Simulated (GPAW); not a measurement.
# Near-edge structure at the Ti K edge of rock-salt (TiN)₁₋ₓ(TiC)ₓ at x = 0.25, part 2 of 3

What does the Ti K edge look like in rock-salt (TiN)₁₋ₓ(TiC)ₓ at x = 0.25?

GPAW 26.7.0; X-ray absorption from dipole matrix elements to empty bands, plane-wave PAW PBE.

So far. Step 3 (The field without a hole): The mesh shows no gap, so the system is treated as a metal and the core electron is put at the Fermi level (neutral cell).

## Step 5: Spectrum with XCH, Ti atom 1

The holes are 6.0 Å apart. In GPAW the data set carries the hole's charge, so charge=0 means a charged cell and charge=-1 a neutral one. The excited electron is kept in the cell, where it fills the lowest empty states and screens the hole. After the field has converged, empty bands are computed with the density fixed and the dipole matrix elements are summed.

The absorber has 2 C at 2.12 Å, 2 N at 2.13 Å and 2 N at 2.14 Å (octahedral).

The input, xas.py:

```python
import numpy as np
from ase import Atoms
from ase.parallel import parprint, paropen
from gpaw import GPAW, PW, FermiDirac, Mixer, MixerDif, setup_paths
from gpaw.test import gen
setup_paths.insert(0, '.')
gen('Ti', name='fch1s', xcname='PBE', corehole=(1, 0, 1), write_xml=True)
from gpaw.mpi import world
world.barrier()

atoms = Atoms('TiNTiNTiNTiNTiNTiNTiCTiC',
    cell=[[0, 4.262, 4.262],
     [4.262, 0, 4.262],
     [4.262, 4.262, 0]],
    scaled_positions=[[0.0012881, 0.9968247, 0.9999752],
     [0.7495638, 0.2491591, 0.2496456],
     [0.0015095, 0.9973693, 0.4996911],
     [0.7494116, 0.249181, 0.7496998],
     [0.0018266, 0.5012588, 0.9975692],
     [0.7494314, 0.7489812, 0.2498732],
     [0.0016253, 0.5014844, 0.4979617],
     [0.7494762, 0.7490644, 0.74983],
     [0.4972938, 0.9967816, 0.0014603],
     [0.2493265, 0.2490167, 0.2497952],
     [0.4970955, 0.9969814, 0.5020135],
     [0.2490766, 0.2490766, 0.7499709],
     [0.4969775, 0.5008104, 0.0002035],
     [0.2495222, 0.749212, 0.2498058],
     [0.4976315, 0.5012441, 0.4996394],
     [0.2494023, 0.7491962, 0.7497138]],
    pbc=True)
atoms.calc = calc = GPAW(legacy_gpaw=True, mode=PW(500, force_complex_dtype=True), xc='PBE', setups={0: 'fch1s'},
    kpts={'size': (5, 5, 5), 'gamma': True}, occupations=FermiDirac(0.1),
    charge=-1, mixer=Mixer(0.1, 5, 50), maxiter=150,
    convergence={'density': 0.0001, 'eigenstates': 1e-6}, txt='scf.txt')
energy = atoms.get_potential_energy() + calc.get_reference_energy()
ef = calc.get_fermi_level()
out = dict(energy=energy, fermi=ef, forces=atoms.get_forces().tolist())
parprint(f'all-electron energy {energy:.4f} eV, Fermi level {ef:.4f} eV')
ev = np.array([[calc.get_eigenvalues(k, s) for k in range(len(calc.get_ibz_k_points()))] for s in range(calc.get_number_of_spins())])
out['homo'], out['lumo'], out['counts'] = ev[ev < ef].max(), ev[ev > ef].min(), sorted(set((ev < ef).sum((0, 2)).tolist()))
out['filled'] = (ev[:, 0] < ef).sum(1).tolist()

from ase.units import Ha
from gpaw.xas import dipole_matrix_elements
nb = int(calc.get_number_of_electrons() / 2) + 121
top, nb = nb, nb + 8 + nb // 12
nscf = calc.fixed_density(kpts={'size': (6, 6, 6), 'gamma': True}, nbands=nb,
    convergence={'bands': top, 'eigenstates': 5e-3}, maxiter=60, txt='nscf.txt')
cell = atoms.cell.array
ops = [cell.T @ U.T @ np.linalg.inv(cell.T) for U in nscf.wfs.kd.symmetry.op_scc]
E = np.arange(-6, 30, 0.1)
fwhm = np.interp(E, [4, 25], [0.94, 3.5])
Y, X, zero, highest = 0, 0, 1e9, 1e9
for spin in range(nscf.get_number_of_spins()):
    wfs = nscf.wfs
    mine = wfs.bd.get_slice()  # this rank's bands
    A = dipole_matrix_elements(wfs.setups[0])
    eps = np.zeros((wfs.kd.nibzkpts, nb))
    d = np.zeros((3, A.shape[1], wfs.kd.nibzkpts, nb), complex)
    for kpt in wfs.kpt_u:
        if kpt.s == spin and 0 in kpt.P_ani:
            eps[kpt.k, mine] = kpt.eps_n * Ha
            d[:, :, kpt.k, mine] = (kpt.weight * wfs.nspins / 2) ** 0.5 * np.inner(A, kpt.P_ani[0])
    world.sum(eps)
    world.sum(d)
    T = np.einsum('amkn,bmkn->abkn', d, d.conj()).real
    T = sum(np.einsum('ai,ijkn,bj->abkn', R, T, R) for R in ops) / len(ops)
    empty = eps > ef
    zero, highest = min(zero, eps[empty].min()), min(highest, eps[:, top - 1].min())
    lines = [(eps, T, empty)] if spin == 0 else lines + [(eps, T, empty)]
for eps, T, empty in lines:
    f = np.einsum('aakn->akn', T).reshape(3, -1)
    x = eps.ravel() - zero
    w = np.interp(x, E, fwhm) / 2.35482
    g = np.exp(-0.5 * ((E[:, None] - x) / w) ** 2) / (w * (2 * np.pi) ** 0.5)
    Y = Y + (f * empty.ravel()) @ g.T
    X = X + (f * ~empty.ravel()) @ g.T
out.update(E=E.round(2).tolist(), xas=Y.tolist(), xes=X.tolist(), zero=zero, valid=highest - zero, nk=len(eps), nb=nb)
for i in range(0, len(E), 10):
    parprint(f'{E[i]:7.2f}', *(f'{v:10.3e}' for v in Y[:, i]))
import json
with paropen('out.json', 'w') as f:
    json.dump(out, f)
```

On the command line:

```
OMP_NUM_THREADS=1 mpirun -n 4 gpaw python xas.py
```

Numbers of over 12 decimals in the logs are rounded to 6 here.

The log of the run:

```text
Input parameters:
  charge: -1
  convergence: {density: 0.0001,
                eigenstates: 1e-06}
  kpts: {gamma: True,
         size: (5, 5, 5)}
  maxiter: 150
  mixer: {backend: pulay,
          beta: 0.1,
          method: separate,
          nmaxold: 5,
          weight: 50}
  mode: {ecut: 500.0,
         force_complex_dtype: True,
         name: pw}
  occupations: {fixmagmom: False,
                name: fermi-dirac,
                width: 0.1}
  setups: {0: fch1s}
  xc: PBE

Initialize ...

[... PAW data sets ...]

Reference energy: -191742.111664  # eV

Spin-paired calculation

[... convergence settings ...]
Symmetries present (total): 1
  [... symmetry matrices ...]

125 k-points: 5 x 5 x 5 Monkhorst-Pack grid
63 k-points in the irreducible part of the Brillouin zone
       k-points in crystal coordinates                weights
   0:     0.00000000    0.00000000    0.00000000          1/125
   1:     0.00000000    0.00000000    0.20000000          2/125
   2:     0.00000000    0.00000000    0.40000000          2/125
   3:     0.00000000    0.20000000   -0.40000000          2/125
   4:     0.00000000    0.20000000   -0.20000000          2/125
   5:     0.00000000    0.20000000    0.00000000          2/125
   6:     0.00000000    0.20000000    0.20000000          2/125
   7:     0.00000000    0.20000000    0.40000000          2/125
   8:     0.00000000    0.40000000   -0.40000000          2/125
   9:     0.00000000    0.40000000   -0.20000000          2/125
          ...
  62:     0.40000000    0.40000000    0.40000000          2/125

Wave functions: Plane wave expansion
  Cutoff energy: 500.000 eV
  Number of coefficients (min, max): 3839, 3956
  Pulay-stress correction: 0.000000 eV/Ang^3 (de/decut=0.000000)
  Using FFTW library
  Wavefunction extrapolation:
    Improved wavefunction reuse through dual PAW basis

Occupation numbers: Fermi-Dirac:
  width: 0.1000  # eV

Eigensolver
   Davidson(niter=2)

Densities:
  Coarse grid: 32*32*32 grid
  Fine grid: 64*64*64 grid
  Total Charge: 0.000000

Density mixing:
  Method: separate
  Backend: pulay
  Linear mixing parameter: 0.1
  old densities: 5
  Width of damping distribution: 1.1
  Damping of long wavelength oscillations: 50

[... Hamiltonian set-up ...]
Number of atoms: 16
Number of atomic orbitals: 136
Number of bands in calculation: 85
Number of valence electrons: 135
Bands to converge: occupied

... initialized

Initializing position-dependent things.

Density initialized from atomic densities
Creating initial wave functions:
  85 bands from LCAO basis set

                    N
              N    Ti
             TiN
         N    Ti   C     Ti

       Ti    C    Ti
              N    Ti
       N     Ti

Atomic positions and initial magnetic moments

Positions:
   0 Ti     8.510361    4.267384    4.253957    ( 0.0000,  0.0000,  0.0000)
   1 N      2.125906    4.258630    4.256557    ( 0.0000,  0.0000,  0.0000)
   2 Ti     6.380471    2.136117    4.257221    ( 0.0000,  0.0000,  0.0000)
   3 N      4.257230    6.389213    4.256002    ( 0.0000,  0.0000,  0.0000)
   4 Ti     6.388005    4.259425    2.144150    ( 0.0000,  0.0000,  0.0000)
   5 N      4.257117    4.259036    6.386235    ( 0.0000,  0.0000,  0.0000)
   6 Ti     4.259639    2.129240    2.144254    ( 0.0000,  0.0000,  0.0000)
[...]
13 C      4.257814    2.128136    4.256605    ( 0.0000,  0.0000,  0.0000)
  14 Ti     4.265765    4.250369    4.257208    ( 0.0000,  0.0000,  0.0000)
  15 C      6.388354    4.258233    4.256027    ( 0.0000,  0.0000,  0.0000)

Unit cell:
           periodic     x           y           z      points  spacing
  1. axis:    yes    0.000000    4.262000    4.262000    32     0.1538
  2. axis:    yes    4.262000    0.000000    4.262000    32     0.1538
  3. axis:    yes    4.262000    4.262000    0.000000    32     0.1538

  Lengths:   6.027378   6.027378   6.027378
  Angles:   60.000000  60.000000  60.000000

Effective grid spacing dv^(1/3) = 0.1678

iter:   1  -189.536215
iter:   2  -163.041206   -0.08  -0.88
iter:   3  -156.728981   -0.32  -1.09
iter:   4  -155.856684   +0.08  -1.22
iter:   5  -157.327644   -0.28  -1.40
iter:   6  -157.479788   -0.82  -1.58
iter:   7  -159.398354   -0.27  -1.57
iter:   8  -163.628963   -0.12  -1.43
[...]
iter:  22  -154.542244   -1.30  -1.88
iter:  23  -154.577879   -1.45  -1.91
iter:  24  -154.635420   -1.62  -1.96
iter:  25  -154.573711c  -2.45  -2.07
iter:  26  -154.586610c  -2.21  -2.18
iter:  27  -154.573898c  -3.20  -2.29
iter:  28  -154.575710c  -2.90  -2.35
iter:  29  -154.591725c  -2.23  -2.57
iter:  30  -154.577483c  -3.74  -2.55
iter:  31  -154.574658c  -2.78  -2.74
[...]
iter:  36  -154.573892c  -5.62  -3.78
iter:  37  -154.573836c  -5.52  -3.83
iter:  38  -154.573901c  -5.28  -3.95
iter:  39  -154.573887c  -6.09c -4.25c

Converged after 39 iterations.

Dipole moment: (1.379343, -0.574068, 0.630510) |e|*Ang

Energy contributions relative to reference atoms: (reference = -191742.111664)

Kinetic:       +133.684455
Potential:     -140.543847
External:        +0.000000
XC:            -146.954967
Entropy (-ST):   -0.194571
Local:           -0.662242
SIC:             +0.000000
--------------------------
Free energy:   -154.671172
Extrapolated:  -154.573887

Showing only first 2 kpts
 Kpt  Band  Eigenvalues  Occupancy
  0    65     10.80160    1.99991
  0    66     10.88638    1.99980
  0    67     11.28931    1.98856
  0    68     11.29184    1.98827

  1    65     10.33899    2.00000
  1    66     10.34171    2.00000
  1    67     11.54376    1.86351
[...]
Fermi level: 11.80515

No gap
No difference between direct/indirect transitions

Forces in eV/Ang:
  0 Ti   -0.51425    0.51651    0.00256
  1 N    -0.02709    0.00373   -0.01584
  2 Ti    0.03122   -0.04063   -0.00660
  3 N    -0.00143    0.03845   -0.00645
  4 Ti    0.05707   -0.01183    0.00537
  5 N     0.00620   -0.00791    0.01282
  6 Ti   -0.01166   -0.06350    0.00432
[...]
13 C    -0.01373   -0.21694   -0.01728
 14 Ti    0.18932   -0.18986   -0.00207
 15 C     0.20960    0.01508   -0.00486
Scalar-relativistic atomic PBE calculation for Ti (Titanium, Z=22)
Core hole in 1s state (1s occupation: 1.0)
600 radial gridpoints.
|------------------------------------------------|
|------------------------------------------------|
[... the atom generator's iteration count ...]

Energy contributions:
-------------------------
Kinetic:     +674.447474
XC:           -35.419629
Potential:  -1308.910167
-------------------------
Total:       -669.882321

state      eigenvalue         ekin         rmax
-----------------------------------------------
1s^1.0 :  -188.328446   241.595575        0.045
2s^2.0 :   -22.066272    44.136720        0.261
2p^6.0 :   -19.008306    43.727640        0.209
3s^2.0 :    -2.998602     9.442615        0.829
3p^6.0 :    -2.109826     8.339293        0.841
3d^2.0 :    -0.656112     5.317940        0.856
4s^2.0 :    -0.453889     1.327875        2.530
4p^0.0 :    -0.294989     0.947178        2.971
-----------------------------------------------
(units: Bohr and Hartree)

Generating PAW setup
Kinetic energy of the core from tauc = 595.323382
Cutoffs:
rc(s)=2.400
rc(p)=2.000
rc(d)=2.000
rc(vbar)=1.800
rc(comp)=2.300
rc(nct)=2.400

Kinetic energy of the core states: 592.234858
Charge: 1.0
Core electrons: 9.0
Valence electrons: 12.0
Pseudo-core charge: 0.000000
Shape function alpha=1.890
Pseudo-electron charge 5.313599
state    eigenvalue         norm
--------------------------------
3s(2) :    -2.998602     0.216592
4s(2) :    -0.453889     1.019903
3p(6) :    -2.109826     0.333325
4p(0) :    -0.294989     0.968752
3d(2) :    -0.656112     0.420330
*d    :     0.343888
--------------------------------

Diagonalizing with gridspacing h=0.050

state   all-electron     PAW
-------------------------------
3s:      -2.998602    -2.998884
3p:      -2.109826    -2.110472
3d:      -0.656112    -0.656704
*f:                   -0.028297
-------------------------------
all-electron energy -191896.6856 eV, Fermi level 11.8052 eV
[...]
27.00  4.592e-07  4.590e-07  4.583e-07
  28.00  5.568e-07  5.565e-07  5.407e-07
  29.00  6.074e-07  6.069e-07  5.809e-07
```

The job ended after 10 min (4 MPI ranks of Intel Xeon Platinum 8488C (Sapphire Rapids), shared host; peak memory 1.1 GiB).

The Ti K spectrum, Ti atom 1, excited-electron core hole (neutral cell) (energy from the lowest empty level; intensity scaled to a mean of 1 over the first 20 eV):

| E (eV) | isotropic | ε ∥ x | ε ∥ z |
| --- | --- | --- | --- |
| -2.0 | 0.00 | 0.00 | 0.00 |
| -1.5 | 0.00 | 0.00 | 0.00 |
| -1.0 | 0.00 | 0.00 | 0.00 |
| -0.5 | 0.01 | 0.01 | 0.00 |
| 0.0 | 0.02 | 0.03 | 0.02 |
| 0.5 | 0.04 | 0.05 | 0.03 |
| 1.0 | 0.06 | 0.07 | 0.05 |
| 1.5 | 0.09 | 0.10 | 0.09 |
| 2.0 | 0.15 | 0.16 | 0.14 |
| 2.5 | 0.22 | 0.25 | 0.16 |
| 3.0 | 0.21 | 0.25 | 0.13 |
| 3.5 | 0.23 | 0.26 | 0.16 |
| 4.0 | 0.43 | 0.46 | 0.36 |
| 4.5 | 0.57 | 0.57 | 0.55 |
| 5.0 | 0.49 | 0.51 | 0.46 |
| 5.5 | 0.34 | 0.39 | 0.24 |
| 6.0 | 0.20 | 0.23 | 0.13 |
| 6.5 | 0.14 | 0.14 | 0.14 |
| 7.0 | 0.20 | 0.18 | 0.24 |
| 7.5 | 0.35 | 0.31 | 0.42 |
| 8.0 | 0.52 | 0.47 | 0.63 |
| 8.5 | 0.67 | 0.60 | 0.80 |
| 9.0 | 0.74 | 0.67 | 0.90 |
| 9.5 | 0.76 | 0.70 | 0.88 |
| 10.0 | 0.76 | 0.73 | 0.81 |
| 10.5 | 0.77 | 0.77 | 0.76 |
| 11.0 | 0.82 | 0.82 | 0.80 |
| 11.5 | 0.93 | 0.90 | 0.97 |
| 12.0 | 1.13 | 1.06 | 1.25 |
| 12.5 | 1.37 | 1.29 | 1.54 |
| 13.0 | 1.56 | 1.50 | 1.70 |
| 13.5 | 1.66 | 1.63 | 1.72 |
| 14.0 | 1.70 | 1.69 | 1.71 |
| 14.5 | 1.74 | 1.73 | 1.75 |
| 15.0 | 1.83 | 1.80 | 1.88 |
| 15.5 | 1.98 | 1.92 | 2.09 |
| 16.0 | 2.19 | 2.10 | 2.36 |
| 16.5 | 2.39 | 2.28 | 2.60 |
| 17.0 | 2.50 | 2.40 | 2.70 |
| 17.5 | 2.45 | 2.37 | 2.59 |
| 18.0 | 2.23 | 2.20 | 2.29 |
| 18.5 | 1.92 | 1.93 | 1.90 |
| 19.0 | 1.61 | 1.65 | 1.53 |
| 19.5 | 1.37 | 1.42 | 1.27 |
| 20.0 | 1.20 | 1.25 | 1.11 |
| 20.5 | 1.10 | 1.13 | 1.03 |
| 21.0 | 1.03 | 1.05 | 0.99 |
| 21.5 | 0.96 | 0.97 | 0.95 |
| 22.0 | 0.90 | 0.90 | 0.91 |
| 22.5 | 0.85 | 0.84 | 0.86 |
| 23.0 | 0.80 | 0.79 | 0.82 |
| 23.5 | 0.76 | 0.75 | 0.78 |
| 24.0 | 0.74 | 0.73 | 0.76 |
| 24.5 | 0.73 | 0.72 | 0.76 |
| 25.0 | 0.75 | 0.74 | 0.77 |
| 25.5 | 0.79 | 0.78 | 0.81 |
| 26.0 | 0.86 | 0.85 | 0.87 |
| 26.5 | 0.95 | 0.95 | 0.96 |
| 27.0 | 1.06 | 1.06 | 1.06 |
| 27.5 | 1.18 | 1.18 | 1.16 |
| 28.0 | 1.28 | 1.29 | 1.25 |
| 28.5 | 1.35 | 1.37 | 1.31 |
| 29.0 | 1.39 | 1.41 | 1.35 |
| 29.5 | 1.40 | 1.42 | 1.35 |

Main maxima below 29 eV (height): 4.5 eV (0.57) and 17.1 eV (2.50). A K edge sees empty p states. The first eV above the zero hold little dipole weight, as the lowest empty bands are of d character; the main edge, of 4p character, rises through 0.6 near 8 eV above the zero.

The total-energy difference is 4983.87 eV. One term is added: -22.82 eV, since the hole is spin-paired here and a spin-polarised one costs that much less in the free atom (computed apart). The photon energy is then 4961.05 eV. The tabulated edge of the element is 4966 eV. The functional leaves an error of a few eV in such absolute values.

## Step 6: Cell without a hole, the energy reference

The absorbing element, whose data set is made anew, changes for the next run, so it gets a reference energy of its own.

The input, scf.py:

```python
import numpy as np
from ase import Atoms
from ase.parallel import parprint, paropen
from gpaw import GPAW, PW, FermiDirac, Mixer, MixerDif, setup_paths
from gpaw.test import gen
setup_paths.insert(0, '.')
gen('N', name='nch1s', xcname='PBE', corehole=(1, 0, 0), write_xml=True)
from gpaw.mpi import world
world.barrier()

atoms = Atoms('TiNTiNTiNTiNTiNTiNTiCTiC',
    cell=[[0, 4.262, 4.262],
     [4.262, 0, 4.262],
     [4.262, 4.262, 0]],
    scaled_positions=[[0.0012881, 0.9968247, 0.9999752],
     [0.7495638, 0.2491591, 0.2496456],
     [0.0015095, 0.9973693, 0.4996911],
     [0.7494116, 0.249181, 0.7496998],
     [0.0018266, 0.5012588, 0.9975692],
     [0.7494314, 0.7489812, 0.2498732],
     [0.0016253, 0.5014844, 0.4979617],
     [0.7494762, 0.7490644, 0.74983],
     [0.4972938, 0.9967816, 0.0014603],
     [0.2493265, 0.2490167, 0.2497952],
     [0.4970955, 0.9969814, 0.5020135],
     [0.2490766, 0.2490766, 0.7499709],
     [0.4969775, 0.5008104, 0.0002035],
     [0.2495222, 0.749212, 0.2498058],
     [0.4976315, 0.5012441, 0.4996394],
     [0.2494023, 0.7491962, 0.7497138]],
    pbc=True)
atoms.calc = calc = GPAW(legacy_gpaw=True, mode=PW(500, force_complex_dtype=True), xc='PBE', setups={1: 'nch1s'},
    kpts={'size': (5, 5, 5), 'gamma': True}, occupations=FermiDirac(0.1),
    charge=0, mixer=Mixer(0.1, 5, 50), maxiter=150,
    convergence={'density': 0.0001, 'eigenstates': 1e-6}, txt='scf.txt')
energy = atoms.get_potential_energy() + calc.get_reference_energy()
ef = calc.get_fermi_level()
out = dict(energy=energy, fermi=ef, forces=atoms.get_forces().tolist())
parprint(f'all-electron energy {energy:.4f} eV, Fermi level {ef:.4f} eV')
ev = np.array([[calc.get_eigenvalues(k, s) for k in range(len(calc.get_ibz_k_points()))] for s in range(calc.get_number_of_spins())])
out['homo'], out['lumo'], out['counts'] = ev[ev < ef].max(), ev[ev > ef].min(), sorted(set((ev < ef).sum((0, 2)).tolist()))
out['filled'] = (ev[:, 0] < ef).sum(1).tolist()
import json
with paropen('out.json', 'w') as f:
    json.dump(out, f)
```

On the command line:

```
OMP_NUM_THREADS=1 mpirun -n 4 gpaw python scf.py
```

The log of the run:

```text
Input parameters:
  convergence: {density: 0.0001,
                eigenstates: 1e-06}
  kpts: {gamma: True,
         size: (5, 5, 5)}
  maxiter: 150
  mixer: {backend: pulay,
          beta: 0.1,
          method: separate,
          nmaxold: 5,
          weight: 50}
  mode: {ecut: 500.0,
         force_complex_dtype: True,
         name: pw}
  occupations: {fixmagmom: False,
                name: fermi-dirac,
[...]
2s(2) :    -0.682897     1.073459
*s    :     0.317103
2p(3) :    -0.260504     0.953429
*p    :     0.739496
*d    :     0.000000
--------------------------------

Diagonalizing with gridspacing h=0.050

state   all-electron     PAW
-------------------------------
2s:      -0.682897    -0.683965
2p:      -0.260504    -0.262602
*d:                    0.047814
*f:                    0.075943
-------------------------------
all-electron energy -196880.5550 eV, Fermi level 11.8627 eV
[key lines of the parts left out:]
Converged after 24 iterations.
Dipole moment: (1.390191, -0.575740, 0.639645) |e|*Ang
Free energy:   -142.951920
Fermi level: 11.86266
```

Run time: 3.3 min. Hardware: 4 MPI ranks; peak memory 0.46 GiB.

Reference energy: -196880.555 eV with the cores included.

(Continued in part 3 of 3.)

[Banner, clock and machine lines of the logs are left out without a mark of their own.]

[Logs are printed without paths, hosts, clocks, repeated set-up lines and the standing remarks that a program may print on its own settings, such as how far it seeks lower states.]

[Hosts, paths, dates, database ids (printed as entryN), source tags and the programs' standing remarks are cut or masked in the printed files.]

[Lists of maxima count a maximum above −3 eV only where it reaches 4 % of the highest in the window and stands out from its surroundings by 2 % of it (1.5 % where it reaches 55 %); shoulders and weaker maxima are passed over, and of the rest the first, up to two pre-edge ones and the few strongest are named.]
